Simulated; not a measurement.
# Structural relaxation of random alloy of the tetragonal HfO2 with Si on Hf sites line, x = 0.125 (96 atoms), part 3 of 4

Aim: bring random alloy of the tetragonal HfO2 with Si on Hf sites line, x = 0.125 (96 atoms) to a nearby minimum of the energy and see what moves.

Kohn-Sham DFT, PBE, PAW (set soft_2), plane waves.

The cell: 28 Hf, 64 O and 4 Si. The host structure and its lattice constant were typed by rule, without a check against the phase diagram. The levels lack spin–orbit coupling.

So far. Step 3 (Cell and atoms relaxed): The relaxation changed the energy by -178 meV/atom, and atoms moved by 0.48 Å r.m.s., 0.90 Å at most.

### Step 5. Single point at the relaxed geometry

The electronic structure is read at the final geometry, in a run of its own.

Input file input.yaml:

```yaml
crystal:
  lattice:
    - [10.20235, -0.0321, -0.11825]
    - [-0.0321, 10.21012, -0.85718]
    - [-0.12181, -0.883, 10.76608]
  atoms:
    - { symbol: Hf, position: [0.2271, 0.35878, 0.1453] }
    - { symbol: Hf, position: [0.2657, 0.13199, 0.35678] }
    - { symbol: O, position: [0.08258, 0.97557, 0.05595] }
    - { symbol: O, position: [0.14344, 0.96574, 0.30416] }
    [... 86 atom lines left out ...]
    - { symbol: Hf, position: [0.47934, 0.63878, 0.6045] }
    - { symbol: Hf, position: [0.5269, 0.8682, 0.89361] }
    - { symbol: O, position: [0.8825, 0.74944, 0.55091] }
    - { symbol: O, position: [0.84508, 0.79797, 0.81074] }
    - { symbol: O, position: [0.63089, 0.72476, 0.98825] }
    - { symbol: O, position: [0.61513, 0.72922, 0.74035] }
kpoints:
  mp_grid: { grid: [2, 2, 2] }
hamiltonian:
  xc: pbe
scf:
  occupations: { method: fermi_dirac, width: 0.025 }
output:
  forces: true
  stress: true
  populations: true
  dos:
    method: { smearing: { sigma: 0.08 } }
    de: 0.05
    projected: { site_lists: { Hf: [Hf], O: [O], Si: [Si] } }
  eigenvalues: true
  write_density: true
  write_potential: true
  volumetric_format: npy
```

The run is started by

```bash
> dft run input.yaml --threads 5 --pin off --max-ram 76800MiB --backend cuda --events-out ev --progress --plain --runs-dir out
```

Numbers of over 12 decimals in the logs are rounded to 6 here.

Output:

```text
[...]
GPU FFT provider: cuFFT
GPU libraries: cuBLAS 13.8.2, cuFFT 12.4.0, cuSOLVER 12.3.4
Crystal: 96 atoms, lattice volume = 1113.586 Å³
Basis set: ecut = 420 eV, 21717 PW (Γ), exchange–correlation on 144×144×150 points (8 copies of the dense FFT grid, shifted against one another)
Bands: 677, of which v1, the nominal top of the filled ones, is band 564 counted from 1 (563 counted from 0)
Symmetry: 1 space group operations
[...]
k-points: 8
[...]
GPU buffer pool allocated for 388800 grid points (all kernels)
[...]
SCF iter   1: F=—  HF=-479215.269185 eV  |F-HF|=—  |Δ(HF+E_count)|=         —  Δρ=3.33e-3  dr2=8.53e-2  ethr=1.77e-3  ⟨swp⟩=6.0  Hψ=18560  notcnv=0  defer=634
[...]
SCF iter   9: F=-479215.308099 eV  HF=-479215.308099 eV  |F-HF|=2.56e-8  |Δ(HF+E_count)|=   4.57e-8  Δρ=2.09e-6  dr2=5.72e-8  ethr=8.87e-12  ⟨swp⟩=13.2  Hψ=44924  notcnv=0
SCF 1 converged in 9 iterations: F = -479215.308099 eV  dr2 = 5.72e-8
[...]
SCF converged after 9 iterations
Free energy (F): -479215.308099 eV
[...]
Internal energy: -479215.308099 eV  (E = F + TS)
E sigma→0 (E₀):  -479215.308099 eV
Fermi energy:    15.059309 eV
[...]
--- Forces (eV/Å), atoms counted from 1 ---
  atom   1  Hf    -0.00075134    -0.00398448     0.00165050
  atom   2  Hf    -0.00110652     0.00666138     0.00384969
  atom   3  O      0.00167631    -0.00472808    -0.00103828
  atom   4  O     -0.00156657    -0.00531620     0.00154270
  atom   5  O     -0.00154577     0.00594918    -0.00047738
  atom   6  O      0.00501796     0.00362779    -0.00276584
  atom   7  Hf     0.00179913     0.00022668     0.00817924
  atom   8  Hf     0.00731136    -0.00308654    -0.00560182
  atom   9  O      0.00571638    -0.00210341    -0.00050368
  atom  10  O     -0.00288645    -0.00153296    -0.00080791
  atom  11  O     -0.00111749    -0.00137323    -0.00222037
  atom  12  O      0.00443392     0.00040391     0.00177415
  atom  13  Hf     0.00306857    -0.00310688    -0.00060020
  atom  14  Hf    -0.00246226     0.00930476    -0.00040013
[...]
atom  95  O     -0.00457020    -0.00289567    -0.00055044
  atom  96  O      0.00073184     0.00118932     0.00290775
  max |Σ_I F_I| component: 8.71e-5 eV/Å
--- Stress (GPa, compression-positive) ---
       -0.028654      -0.012542      -0.000971
       -0.012542      -0.025653      -0.006461
       -0.000971      -0.006462      -0.035167
  P = ⅓ Tr σ = -0.0298 GPa (-0.298 kbar)
--- Band table (eV; the first three rows and the last of 8) ---
[...]
--- Löwdin populations: 96 sites ---
  site symbol       q [e]
     0     Hf     24.5651
     1     Hf     24.5457
     2      O      6.6275
[...]
95      O      6.6778
  spilling = 0.003079 (of n_electrons = 1128.000000)
```

Wall time 13 s (1 × NVIDIA H100 80GB HBM3 with 5 threads of AMD EPYC 7R13 (Zen 3), shared host); peak memory 2.6 GiB.

That memory is the host's; the program planned up to 20.1 GiB on the GPU.

Read from the output:

* free energy: -479215.3081 eV
* free energy per atom: -4991.8261 eV/atom
* SCF cycles: 9
* pressure: -0.02982 GPa
* r.m.s. force component: 0.00411 eV/Å
* longest force: 0.01692 eV/Å
* Fermi energy: 15.06 eV
* gap (highest filled to lowest empty level): 4.071 eV
* spilling of the projection: 0.003079

Löwdin charges by element and coordination (they lack the spilled electrons, 0.036 e an atom on average):

| element | coordination | atoms | mean charge (e) | spread | least | most |
| --- | --- | --- | --- | --- | --- | --- |
| Hf | all | 28 | 1.44 | 0.0168 | 1.40 | 1.48 |
| Hf | 6 | 4 | 1.43 | 0.0088 | 1.43 | 1.45 |
| Hf | 7 | 24 | 1.44 | 0.0174 | 1.40 | 1.48 |
| O | all | 64 | -0.675 | 0.0326 | -0.741 | -0.615 |
| O | 3 | 43 | -0.667 | 0.0353 | -0.741 | -0.615 |
| O | 4 | 21 | -0.692 | 0.017 | -0.734 | -0.670 |
| Si | all | 4 | 1.59 | 0.0176 | 1.56 | 1.61 |
| Si | 5 | 3 | 1.60 | 0.0075 | 1.59 | 1.61 |
| Si | 6 | 1 | 1.56 | 0 | 1.56 | 1.56 |

Density of states as counts of states in windows of 1 eV (from the Fermi level), total and the larger projections:

| from (eV) | to (eV) | total | O p | Hf d |
| --- | --- | --- | --- | --- |
| -10 | -9 | 3.1 | 1.9 | 0.2 |
| -9 | -8 | 4.9 | 3.0 | 0.3 |
| -8 | -7 | 22.0 | 15.2 | 3.8 |
| -7 | -6 | 67.3 | 48.1 | 14.1 |
| -6 | -5 | 69.2 | 53.3 | 11.7 |
| -5 | -4 | 73.2 | 60.6 | 8.9 |
| -4 | -3 | 91.5 | 81.5 | 6.7 |
| -3 | -2 | 52.4 | 49.2 | 2.0 |
| -2 | -1 | 0.5 | 0.5 | 0.0 |
| -1 | 1 | 0.0 | 0.0 | 0.0 |
| 1 | 2 | 0.1 | 0.0 | 0.1 |
| 2 | 3 | 36.0 | 4.2 | 28.8 |
| 3 | 4 | 62.1 | 7.3 | 48.9 |
| 4 | 5 | 57.6 | 7.7 | 40.7 |

Between -26 and -10 eV lie 520 more states.

The stored curve holds about 904 of the 1128 electrons; the rest, give or take the few that broadening carries across the Fermi level, lie in deeper levels below its range.

The levels nearest the highest filled one (over half full), pooled over k-points and spins:

| level less the highest filled one (eV) | occupation |
| --- | --- |
| -0.0243 | 2 |
| -0.0222 | 2 |
| -0.0131 | 2 |
| -0.0095 | 2 |
| -0.0017 | 2 |
| 0 | 2 |
| 4.07 | 0 |
| 4.09 | 0 |
| 4.12 | 0 |
| 4.13 | 0 |
| 4.17 | 0 |
| 4.19 | 0 |

Electrostatic potential energy in the ac plane at fractional y = 0.130, with atoms of Hf and Si within 0.2 Å of it. With pseudopotentials it is smooth inside the atoms' cores, unlike the true potential.

Values in eV, 13 rows by 16 columns, each cell a mean:
```
 17  18  17  11   1   5  13  16  17  18  18  16  15  12   8  16
 19  18  14  -9 -25 -22   5  17  19  19  14  -8 -18   2  15  19
 18  18  15  -1 -18 -11  10  17  18  18  12 -17 -25  -3  16  18
  7  15  17  16  13  13  13   8   8  14  10   9   9  14  13   6
-21   5  17  19  18  16   1 -22 -22   1  13  17  18  14  -6 -23
-17   7  17  18  18  16   1 -21 -20   3  17  19  18  14  -3 -21
 12  16  17  14  12  14  14   9  10  15  17  15  13  14  14  10
 18  18  12  -9 -18  -5  13  18  18  18  12  -8 -18  -4  13  17
 18  17   8 -20 -24 -15  11  17  18  17   8 -20 -23 -15  11  17
 16  17  15   6   0   8  14  14  15  17  15   5  -2   8  15  15
  0  14  18  18  17  15   3 -12  -6  12  17  18  17  15   5  -8
-21   8  17  19  18  13 -13 -24 -23   6  17  19  18  11 -15 -23
 -3  13  18  18  17  15   5  -7  -1  13  18  19  18  15   2 -12
```
Columns run along a (10.2 Å; values clipped at the 3rd and 97th percentile), rows up along c (10.8 Å). Atoms in or near the plane, at fractional coordinates: Hf at (0.27, 0.36), Hf at (0.97, 0.10), Hf at (0.29, 0.86), Hf at (0.98, 0.61), Hf at (0.77, 0.35), Hf at (0.47, 0.11), Si at (0.76, 0.83), Hf at (0.49, 0.61).

Valence density in the ac plane at fractional y = 0.130, with atoms of Hf and Si within 0.2 Å of it. It is the smooth field of the valence electrons, not physical close to the nuclei.

Ten steps, logarithmic in the rise over the least value, from '_' (0 e/Å³) to '@' (29 e/Å³), each cell a mean:
```
______......____..........____________________..::----::..
________....::--++==::....______________..__....------::__
__________..==##%%%%++::______________..........::::::..__
__________..++%%@@@@**::______________....____......______
__________..--**##**==..______________....____......______
________......::--::....____________..::::..........______
..__........____..............____..::--::................
++--......________......::==++==::::::--::..____....::==**
%%**::______________..::++%%@@%%++::..::..________..++%%@@
%%**::________________::**%%@@%%++::______________..++%%@@
++--..________________..--**##**--..______________..--++**
....__________________....::::....________________......::
______......____............______......______..........__
________....--++++--......__________....::==++==::......__
__________--##@@@@##--..______________..++%%@@%%++::______
__________==##@@@@##--..______________::**@@@@%%++::______
__________::++####++::________________..==**##**--..______
______........::::....________________....::::::....______
____......________......................______........____
--::......________....::==++++==::....__________....::====
##==..______________..--##@@@@##--..______________::++%%%%
%%++..______________..==##@@@@##--________________::**@@@@
**--..________________::++****==..________________..==####
::..__________________....::::..________________....::----
```
Columns run along a (10.2 Å), rows up along c (10.8 Å). Atoms in or near the plane, at fractional coordinates: Hf at (0.27, 0.36), Hf at (0.97, 0.10), Hf at (0.29, 0.86), Hf at (0.98, 0.61), Hf at (0.77, 0.35), Hf at (0.47, 0.11), Si at (0.76, 0.83), Hf at (0.49, 0.61).

Mean Löwdin charges: Hf +1.44, O -0.68, Si +1.59 e (they miss 0.31 % of the electrons, so they add up to more than the cell's charge). The largest share in the top eV of filled states is O p (95 % of the projected weight), and in the lowest eV of empty states Hf d (82 % of the projected weight).

A closer look about Hf38, which has 6 bonded neighbours where the commonest count for Hf is 7: 10 atoms, nearest first, numbered in the order of the input, with positions taken from that point.

| atom | x | y | z | distance (Å) | bonds | Löwdin charge (e) |
| --- | --- | --- | --- | --- | --- | --- |
| Hf38 | 0.00 | 0.00 | 0.00 | 0.00 | 6 | 1.43 |
| O40 | -1.22 | -1.61 | -0.23 | 2.03 | 3 | -0.65 |
| O41 | 1.46 | -1.24 | 0.81 | 2.08 | 3 | -0.69 |
| O47 | -1.50 | 1.07 | 0.99 | 2.09 | 3 | -0.67 |
| O46 | 0.88 | 1.56 | -1.13 | 2.12 | 4 | -0.71 |
| O42 | 0.70 | -0.87 | -1.81 | 2.12 | 3 | -0.62 |
| O33 | 0.93 | 1.20 | 1.58 | 2.20 | 4 | -0.68 |
| O48 | -2.03 | 1.09 | -1.71 | 2.87 | 3 | -0.74 |
| Hf13 | -0.53 | -2.46 | -2.08 | 3.26 | 6 | 1.43 |
| Hf79 | 1.99 | -0.22 | 2.65 | 3.32 | 7 | 1.43 |

The column of bonds counts only the pairs O-Hf within 2.82 Å, O-Si within 2.16 Å; other neighbours, such as metal atoms beside each other in a compound, aren't counted, and periodic images can show an atom twice.

### Step 6. K-mesh 3×3×3

A denser mesh tests the sampling of the Brillouin zone.

Edit input.yaml of step 5 so:

```diff
@@ -8,3 +8,3 @@
 kpoints:
-  mp_grid: { grid: [2, 2, 2] }
+  mp_grid: { grid: [3, 3, 3] }
 hamiltonian:
@@ -22,4 +22 @@
   eigenvalues: true
-  write_density: true
-  write_potential: true
-  volumetric_format: npy
```

Output:

```text
[...]
GPU FFT provider: cuFFT
GPU libraries: cuBLAS 13.8.2, cuFFT 12.4.0, cuSOLVER 12.3.4
Crystal: 96 atoms, lattice volume = 1113.586 Å³
Basis set: ecut = 420 eV, 21717 PW (Γ), exchange–correlation on 144×144×150 points (8 copies of the dense FFT grid, shifted against one another)
Bands: 677, of which v1, the nominal top of the filled ones, is band 564 counted from 1 (563 counted from 0)
Symmetry: 1 space group operations
[...]
k-points: 14 of 27 (time reversal used)
[...]
GPU buffer pool allocated for 388800 grid points (all kernels)
[...]
SCF iter   1: F=—  HF=-479215.271886 eV  |F-HF|=—  |Δ(HF+E_count)|=         —  Δρ=3.33e-3  dr2=8.53e-2  ethr=1.77e-3  ⟨swp⟩=6.0  Hψ=32402  notcnv=0  defer=1127
[...]
SCF iter   8: F=—  HF=-479215.311326 eV  |F-HF|=—  |Δ(HF+E_count)|=   2.26e-6  Δρ=1.03e-5  dr2=1.04e-6  ethr=1.93e-10  ⟨swp⟩=2.0  Hψ=15837  notcnv=0  defer=1509
SCF iter   9: F=-479215.311326 eV  HF=-479215.311326 eV  |F-HF|=2.51e-8  |Δ(HF+E_count)|=   5.22e-8  Δρ=2.09e-6  dr2=5.74e-8  ethr=8.87e-12  ⟨swp⟩=9.1  Hψ=45669  notcnv=0
SCF 1 converged in 9 iterations: F = -479215.311326 eV  dr2 = 5.74e-8
[...]
SCF converged after 9 iterations
Free energy (F): -479215.311326 eV
[...]
Internal energy: -479215.311326 eV  (E = F + TS)
E sigma→0 (E₀):  -479215.311326 eV
Fermi energy:    15.063217 eV
[...]
Σ components = -479215.311326   (vs F -479215.311326, Δ=0.00e0)
--- Forces (eV/Å), atoms counted from 1 ---
  atom   1  Hf    -0.00076663    -0.00393484     0.00171040
  atom   2  Hf    -0.00110156     0.00658202     0.00383166
  atom   3  O      0.00171489    -0.00472722    -0.00104549
  atom   4  O     -0.00159090    -0.00531185     0.00144814
[...]
atom  96  O      0.00068239     0.00114955     0.00297184
  max |Σ_I F_I| component: 8.96e-5 eV/Å
--- Stress (GPa, compression-positive) ---
       -0.027334      -0.012438      -0.000872
       -0.012438      -0.023786      -0.006123
       -0.000872      -0.006123      -0.034987
  P = ⅓ Tr σ = -0.0287 GPa (-0.287 kbar)
--- Band table (eV; the first three rows and the last of 14) ---
[...]
--- Löwdin populations: 96 sites ---
  site symbol       q [e]
     0     Hf     24.5651
     1     Hf     24.5457
     2      O      6.6275
[...]
95      O      6.6778
  spilling = 0.003079 (of n_electrons = 1128.000000)
```

Run time: 17 s. Hardware: 1 × NVIDIA H100 80GB HBM3 with 5 threads; peak memory 2.7 GiB.

That memory is the host's; the program planned up to 32.3 GiB on the GPU.

Geometry and reference: those of the single point at the relaxed geometry.

Forces differ from those of the single point at the relaxed geometry by 0.053 meV/Å r.m.s.

### Step 7. Coarser k-mesh (Γ alone)

 Besides, the k-mesh goes from 2×2×2 to 1×1×1.

Edit input.yaml of step 6 so:

```diff
@@ -8,3 +8,3 @@
 kpoints:
-  mp_grid: { grid: [3, 3, 3] }
+  mp_grid: { grid: [1, 1, 1] }
 hamiltonian:
```

Output:

```text
[...]
GPU FFT provider: cuFFT
GPU libraries: cuBLAS 13.8.2, cuFFT 12.4.0, cuSOLVER 12.3.4
Crystal: 96 atoms, lattice volume = 1113.586 Å³
Basis set: ecut = 420 eV, 21717 PW (Γ), exchange–correlation on 144×144×150 points (8 copies of the dense FFT grid, shifted against one another)
Bands: 677, of which v1, the nominal top of the filled ones, is band 564 counted from 1 (563 counted from 0)
Symmetry: 1 space group operations
[...]
k-points: 1
[...]
GPU buffer pool allocated for 388800 grid points (all kernels)
[...]
SCF iter   1: F=—  HF=-479215.038229 eV  |F-HF|=—  |Δ(HF+E_count)|=         —  Δρ=3.31e-3  dr2=8.47e-2  ethr=1.77e-3  ⟨swp⟩=6.0  Hψ=2110  notcnv=0  defer=83
[...]
SCF iter   8: F=—  HF=-479215.056609 eV  |F-HF|=—  |Δ(HF+E_count)|=   2.40e-6  Δρ=1.10e-5  dr2=1.17e-6  ethr=2.21e-10  ⟨swp⟩=2.0  Hψ=1109  notcnv=0  defer=109
SCF iter   9: F=-479215.056609 eV  HF=-479215.056609 eV  |F-HF|=3.00e-8  |Δ(HF+E_count)|=   1.18e-8  Δρ=2.12e-6  dr2=5.63e-8  ethr=8.87e-12  ⟨swp⟩=10.0  Hψ=3301  notcnv=0
SCF 1 converged in 9 iterations: F = -479215.056609 eV  dr2 = 5.63e-8
[...]
SCF converged after 9 iterations
Free energy (F): -479215.056609 eV
[...]
Internal energy: -479215.056609 eV  (E = F + TS)
E sigma→0 (E₀):  -479215.056609 eV
Fermi energy:    15.051846 eV
[...]
Σ components = -479215.056609   (vs F -479215.056609, Δ=0.00e0)
--- Forces (eV/Å), atoms counted from 1 ---
  atom   1  Hf     0.00027475    -0.00216192     0.00358878
  atom   2  Hf     0.01495952     0.00671940     0.01060150
  atom   3  O     -0.00758318    -0.00870329    -0.00463917
  atom   4  O     -0.00974409    -0.01889979     0.00105000
[...]
atom  96  O      0.01752915     0.00292020    -0.00035417
  max |Σ_I F_I| component: 6.98e-5 eV/Å
--- Stress (GPa, compression-positive) ---
       -0.088318      -0.005561      -0.002503
       -0.005561      -0.075346      -0.028563
       -0.002503      -0.028564       0.099927
  P = ⅓ Tr σ = -0.0212 GPa (-0.212 kbar)
--- Band table (eV) ---
[...]
--- Löwdin populations: 96 sites ---
  site symbol       q [e]
     0     Hf     24.5612
     1     Hf     24.5420
     2      O      6.6283
[...]
95      O      6.6793
  spilling = 0.003082 (of n_electrons = 1128.000000)
```

Wall time 4.2 s (1 × NVIDIA H100 80GB HBM3 with 5 threads); peak memory 1.2 GiB; 5.4 s of CPU time.

That memory is the host's; the program planned up to 4.6 GiB on the GPU.

Geometry and reference: those of the single point at the relaxed geometry.

Forces differ from those of the single point at the relaxed geometry by 8.7 meV/Å r.m.s.; the energy by +2.6 meV/atom and the gap by -0.0053 eV.

(Continued in part 4 of 4.)

[Logs are printed without paths, hosts, clocks, repeated set-up lines and the standing remarks that a program may print on its own settings, such as how far it seeks lower states.]

[Hosts, paths, dates, database ids (printed as entryN), source tags and the programs' standing remarks are cut or masked in the printed files.]
